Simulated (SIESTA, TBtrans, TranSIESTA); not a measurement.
# Transport through 5 layers of Pt in Fe(100), on the host's in-plane sites, part 2 of 2

How much does the conductance of 5 layers of Pt in Fe(100), on the host's in-plane sites change when one lead's moments are turned? The current runs along the third cell vector; the first and last atoms are layers of the leads.

SIESTA 5.4.2, TranSIESTA 5.4.2 and TBtrans 5.4.2; LDA, numerical atomic orbitals (SZP), PseudoDojo norm-conserving files converted to PSML; Green functions with half-infinite leads (the session's first sound run).

So far, conductance (G₀): step 4 (transmission at zero bias, case parallel) 0.615.

**6. The junction at zero bias, case antiparallel**

This step: LDA, numerical atomic orbitals (SZP), PseudoDojo norm-conserving files converted to PSML; open system by non-equilibrium Green functions (TranSIESTA 5.4.2).

System of this step: 5 layers of Pt in Fe(100), on the host's in-plane sites, antiparallel. The cell holds 22 atoms: 17 Fe and 5 Pt. Cell: a = 2.830 Å, b = 2.830 Å, c = 33.821 Å, α = 90.0°, β = 90.0°, γ = 90.0°. Regions: left electrode layer, 6 atoms (6 Fe); scattering region, 10 atoms (5 Fe and 5 Pt); right electrode layer, 6 atoms (6 Fe). The structure's axis is c.

Changed here: antiparallel.

DEV.fdf

```
SystemLabel DEV
NumberOfAtoms 22
NumberOfSpecies 2
%block ChemicalSpeciesLabel
  1 26 Fe
  2 78 Pt
%endblock ChemicalSpeciesLabel
LatticeConstant 1.0 Ang
%block LatticeVectors
  2.830000 0.000000 0.000000
  0.000000 2.830000 0.000000
  0.000000 0.000000 33.820819
%endblock LatticeVectors
AtomicCoordinatesFormat Ang
%block AtomicCoordinatesAndAtomicSpecies
  0.000000 0.000000 0.707500 1
  1.415000 1.415000 2.122500 1
  0.000000 0.000000 3.537500 1
  1.415000 1.415000 4.952500 1
  0.000000 0.000000 6.367500 1
  1.415000 1.415000 7.782500 1
  0.000000 0.000000 9.197500 1
  1.415000 1.415000 10.612500 1
  0.000000 0.000000 12.296582 2
  1.415000 1.415000 14.249746 2
  0.000000 0.000000 16.202909 2
  1.415000 1.415000 18.156073 2
  0.000000 0.000000 20.109237 2
  1.415000 1.415000 21.793319 1
  0.000000 0.000000 23.208319 1
  1.415000 1.415000 24.623319 1
  0.000000 0.000000 26.038319 1
  1.415000 1.415000 27.453319 1
  0.000000 0.000000 28.868319 1
  1.415000 1.415000 30.283319 1
  0.000000 0.000000 31.698319 1
  1.415000 1.415000 33.113319 1
%endblock AtomicCoordinatesAndAtomicSpecies
%block DM.InitSpin
  1 2.50
  2 2.50
  3 2.50
  4 2.50
  5 2.50
  6 2.50
  7 2.50
  8 2.50
  14 -2.50
  15 -2.50
  16 -2.50
  17 -2.50
  18 -2.50
  19 -2.50
  20 -2.50
  21 -2.50
  22 -2.50
%endblock DM.InitSpin
XC.Functional LDA
XC.Authors PW92
PAO.BasisSize SZP
PAO.EnergyShift 0.01 Ry
PAO.SplitNorm 0.15
Mesh.Cutoff 300 Ry
ElectronicTemperature 300 K
Spin polarized
MaxSCFIterations 200
SCF.MustConverge true
SCF.DM.Tolerance 0.002
SCF.H.Tolerance 0.03 eV
TS.SCF.DM.Tolerance 0.0001
TS.SCF.H.Tolerance 2.205e-04 Ry
SCF.Mixer.Method Pulay
SCF.Mixer.Weight 0.05
SCF.Mixer.History 10
WriteMullikenPop 1
%block kgrid.MonkhorstPack
  10 0 0 0.0
  0 10 0 0.0
  0 0 2 0.0
%endblock kgrid.MonkhorstPack
%block TS.Elecs
  Left
  Right
%endblock TS.Elecs
%block TS.Elec.Left
  HS ELEC.TSHS
  DM-init bulk
  chemical-potential Left
  semi-inf-direction -A3
  electrode-position 1
  bulk true
  Eta 0.0001 eV
  Out-of-core true
  tbt.Out-of-core false
%endblock TS.Elec.Left
%block TS.Elec.Right
  HS ELECR.TSHS
  DM-init bulk
  chemical-potential Right
  semi-inf-direction +A3
  electrode-position end -1
  bulk true
  Eta 0.0001 eV
  Out-of-core true
  tbt.Out-of-core false
%endblock TS.Elec.Right
%block TS.ChemPots
  Left
  Right
%endblock TS.ChemPots
%block TS.ChemPot.Left
  mu V/2
  contour.eq
    begin
      C-Left
      T-Left
    end
%endblock TS.ChemPot.Left
%block TS.Contour.C-Left
  part circle
  from -120.0 eV + V/2 to -10 kT + V/2
  points 40
  method g-legendre
%endblock TS.Contour.C-Left
%block TS.Contour.T-Left
  part tail
  from prev to inf
  points 10
  method g-fermi
%endblock TS.Contour.T-Left
%block TS.ChemPot.Right
  mu -V/2
  contour.eq
    begin
      C-Right
      T-Right
    end
%endblock TS.ChemPot.Right
%block TS.Contour.C-Right
  part circle
  from -120.0 eV - V/2 to -10 kT - V/2
  points 40
  method g-legendre
%endblock TS.Contour.C-Right
%block TS.Contour.T-Right
  part tail
  from prev to inf
  points 10
  method g-fermi
%endblock TS.Contour.T-Right
TS.Elecs.Neglect.Principal true
TS.Contours.Eq.Pole 2.5 eV
%block TS.Contours.nEq
  neq
%endblock TS.Contours.nEq
%block TS.Contour.nEq.neq
  part line
  from -|V|/2 - 5 kT to |V|/2 + 5 kT
  delta 0.02 eV
  method mid-rule
%endblock TS.Contour.nEq.neq
Diag.ParallelOverK true
SaveElectrostaticPotential true
DM.UseSaveDM true
SolutionMethod transiesta
TS.Voltage 0 eV
TS.SCF.dQ.Converge false
TS.Contours.nEq.Eta 0.005 eV
```

Run with:

```bash
OMP_NUM_THREADS=1 mpirun -n 8 siesta DEV.fdf > antiparallel.scf0.out
```

It took 4.8 min on 8 MPI ranks of AMD EPYC 7B13 (Zen 3), shared host; peak memory 1.7 GiB.

Numbers from this step:

```yaml
orbitals: 286
excess_charge_of_the_open_region: 0.0177 e
```

Mulliken moment by atom:

```csv
atom,Mulliken moment (μB)
Fe1,2.11
Fe2,2.11
Fe3,2.11
Fe4,2.11
Fe5,2.11
Fe6,2.13
Fe7,2.37
Fe8,2.83
Pt9,0.26
Pt10,0.05
Pt11,0.00
Pt12,-0.04
Pt13,-0.26
Fe14,-2.82
Fe15,-2.29
Fe16,-2.19
Fe17,-2.12
Fe18,-2.11
Fe19,-2.11
Fe20,-2.11
Fe21,-2.11
Fe22,-2.11
```

The open region is not held to a fixed charge; it ends 0.018 electron over neutrality, which is small.

**7. T(E) at 0 V, case antiparallel**

This step: LDA, numerical atomic orbitals (SZP), PseudoDojo norm-conserving files converted to PSML; open system by non-equilibrium Green functions (TBtrans 5.4.2).

TBT.fdf

```
TS.Voltage 0 eV
%block TBT.k
  18 0 0 0.0
  0 18 0 0.0
  0 0 1 0.0
%endblock TBT.k
%block TBT.Contour.line
  from -1.02 eV to 1.02 eV
  delta 0.04 eV
  method mid-rule
%endblock TBT.Contour.line
TBT.T.Bulk true
TBT.DOS.Gf true
TBT.T.Eig 0
TBT.Elecs.Eta 0.0001 eV
%include DEV.fdf
```

Run with:

```bash
OMP_NUM_THREADS=1 mpirun -n 8 tbtrans TBT.fdf > antiparallel.tbt0.out
```

It took 97 s on 8 MPI ranks; peak memory 0.48 GiB.

This step gave:

| Property | Result |
| --- | --- |
| transmission of spin up | 0.1947 |
| transmission of spin down | 0.1949 |
| conductance | 0.2012 G₀ |
| conductance per area | 1.95e14 S/m² |

Each spin. Table of transmission by energy, zero at the Fermi level:

```csv
energy (eV),up,down
-1.000,0.360,0.365
-0.960,0.428,0.417
-0.920,0.392,0.390
-0.880,0.436,0.428
-0.840,0.478,0.468
-0.800,0.451,0.423
-0.760,0.488,0.477
-0.720,0.452,0.444
-0.640,0.384,0.374
-0.600,0.388,0.374
-0.520,0.299,0.294
-0.440,0.254,0.249
-0.360,0.220,0.216
-0.320,0.216,0.213
-0.240,0.234,0.228
-0.160,0.188,0.188
-0.120,0.175,0.173
-0.040,0.195,0.189
0.000,0.195,0.195
0.040,0.224,0.225
0.120,0.208,0.209
0.160,0.206,0.206
0.240,0.167,0.168
0.320,0.185,0.188
0.360,0.197,0.199
0.440,0.191,0.191
0.520,0.208,0.209
0.600,0.290,0.287
0.640,0.287,0.284
0.720,0.375,0.375
0.800,0.413,0.415
0.880,0.458,0.456
0.920,0.463,0.463
1.000,0.465,0.468
```

The conductance is 0.201 G0, 0.33 times that of the case parallel. The layers next to the electrodes carry up to 3.5 times the density of states of their neighbours, as a mean over the energy window, which a clean join to the bulk electrodes would not give, so these densities of states aren't the junction's own. In two junctions of this kind that were run again with their own Hamiltonian in the electrode layers, the excess vanished and the conductance moved by 4 and 5 % (one of them with a smaller broadening too); single k-points can move more. Per area that is a resistance of 0.00514 Ω µm².

**8. Magnetoresistance**

This step: magnetoresistance from the two alignments (SIESTA post-processed).

The two alignments give the magnetoresistance, (G parallel − G antiparallel) / G antiparallel.

This step gave:

```
conductance, parallel     : 0.6148 G₀
conductance, antiparallel : 0.2012 G₀
magnetoresistance         : 205.5 %
```

**9. Results**

```yaml
conductance_parallel: 0.615 G₀
conductance_antiparallel: 0.201 G₀
magnetoresistance: 206 %
```

In words: Turning one lead's moments takes the conductance from 0.615 to 0.201 G0, a magnetoresistance of (0.6148 − 0.2012) / 0.2012 = 206 %. In the case parallel the junction passes 44 % of what the lead's channels allow. Its spin polarisation (up − down)/(up + down) at the Fermi level is 72 %, and it runs from 72 to 77 % within 0.08 eV. The geometry stands as built, unrelaxed. In the case antiparallel T(E), summed over spins, doesn't run one way near the Fermi level; it lies from 0.36 to 0.45 within 0.08 eV. The transverse mesh and the energy step were not refined, so the conductance is not shown to be converged. TranSIESTA warns that the electrodes have fewer than the 20 k-points along the current that it recommends. The join to the bulk electrodes is poor in 1 of the transmission runs shown, as the density of states beside them shows, so differences of a few per cent between cases aren't significant. The film keeps the host's in-plane lattice and layer stacking, a strained phase that need not be stable. On a (100) face fcc and bcc stackings are joined by the ratio c/a, 1 for bcc and 1.41 for fcc; the thickest film has 1.38. Moments are collinear throughout. Spin-orbit coupling is left out. Of the session's 8 records, 1 is not shown: repeated electrode runs and relaxations, cycles of the same form as earlier ones, some side tests of settings, or summaries that rest on unsound runs.

[Logs are printed without paths, hosts, clocks, repeated set-up lines and the standing remarks that a program may print on its own settings, such as how far it seeks lower states.]

[Hosts, paths, dates, database ids (printed as entryN), source tags and the programs' standing remarks are cut or masked in the printed files.]
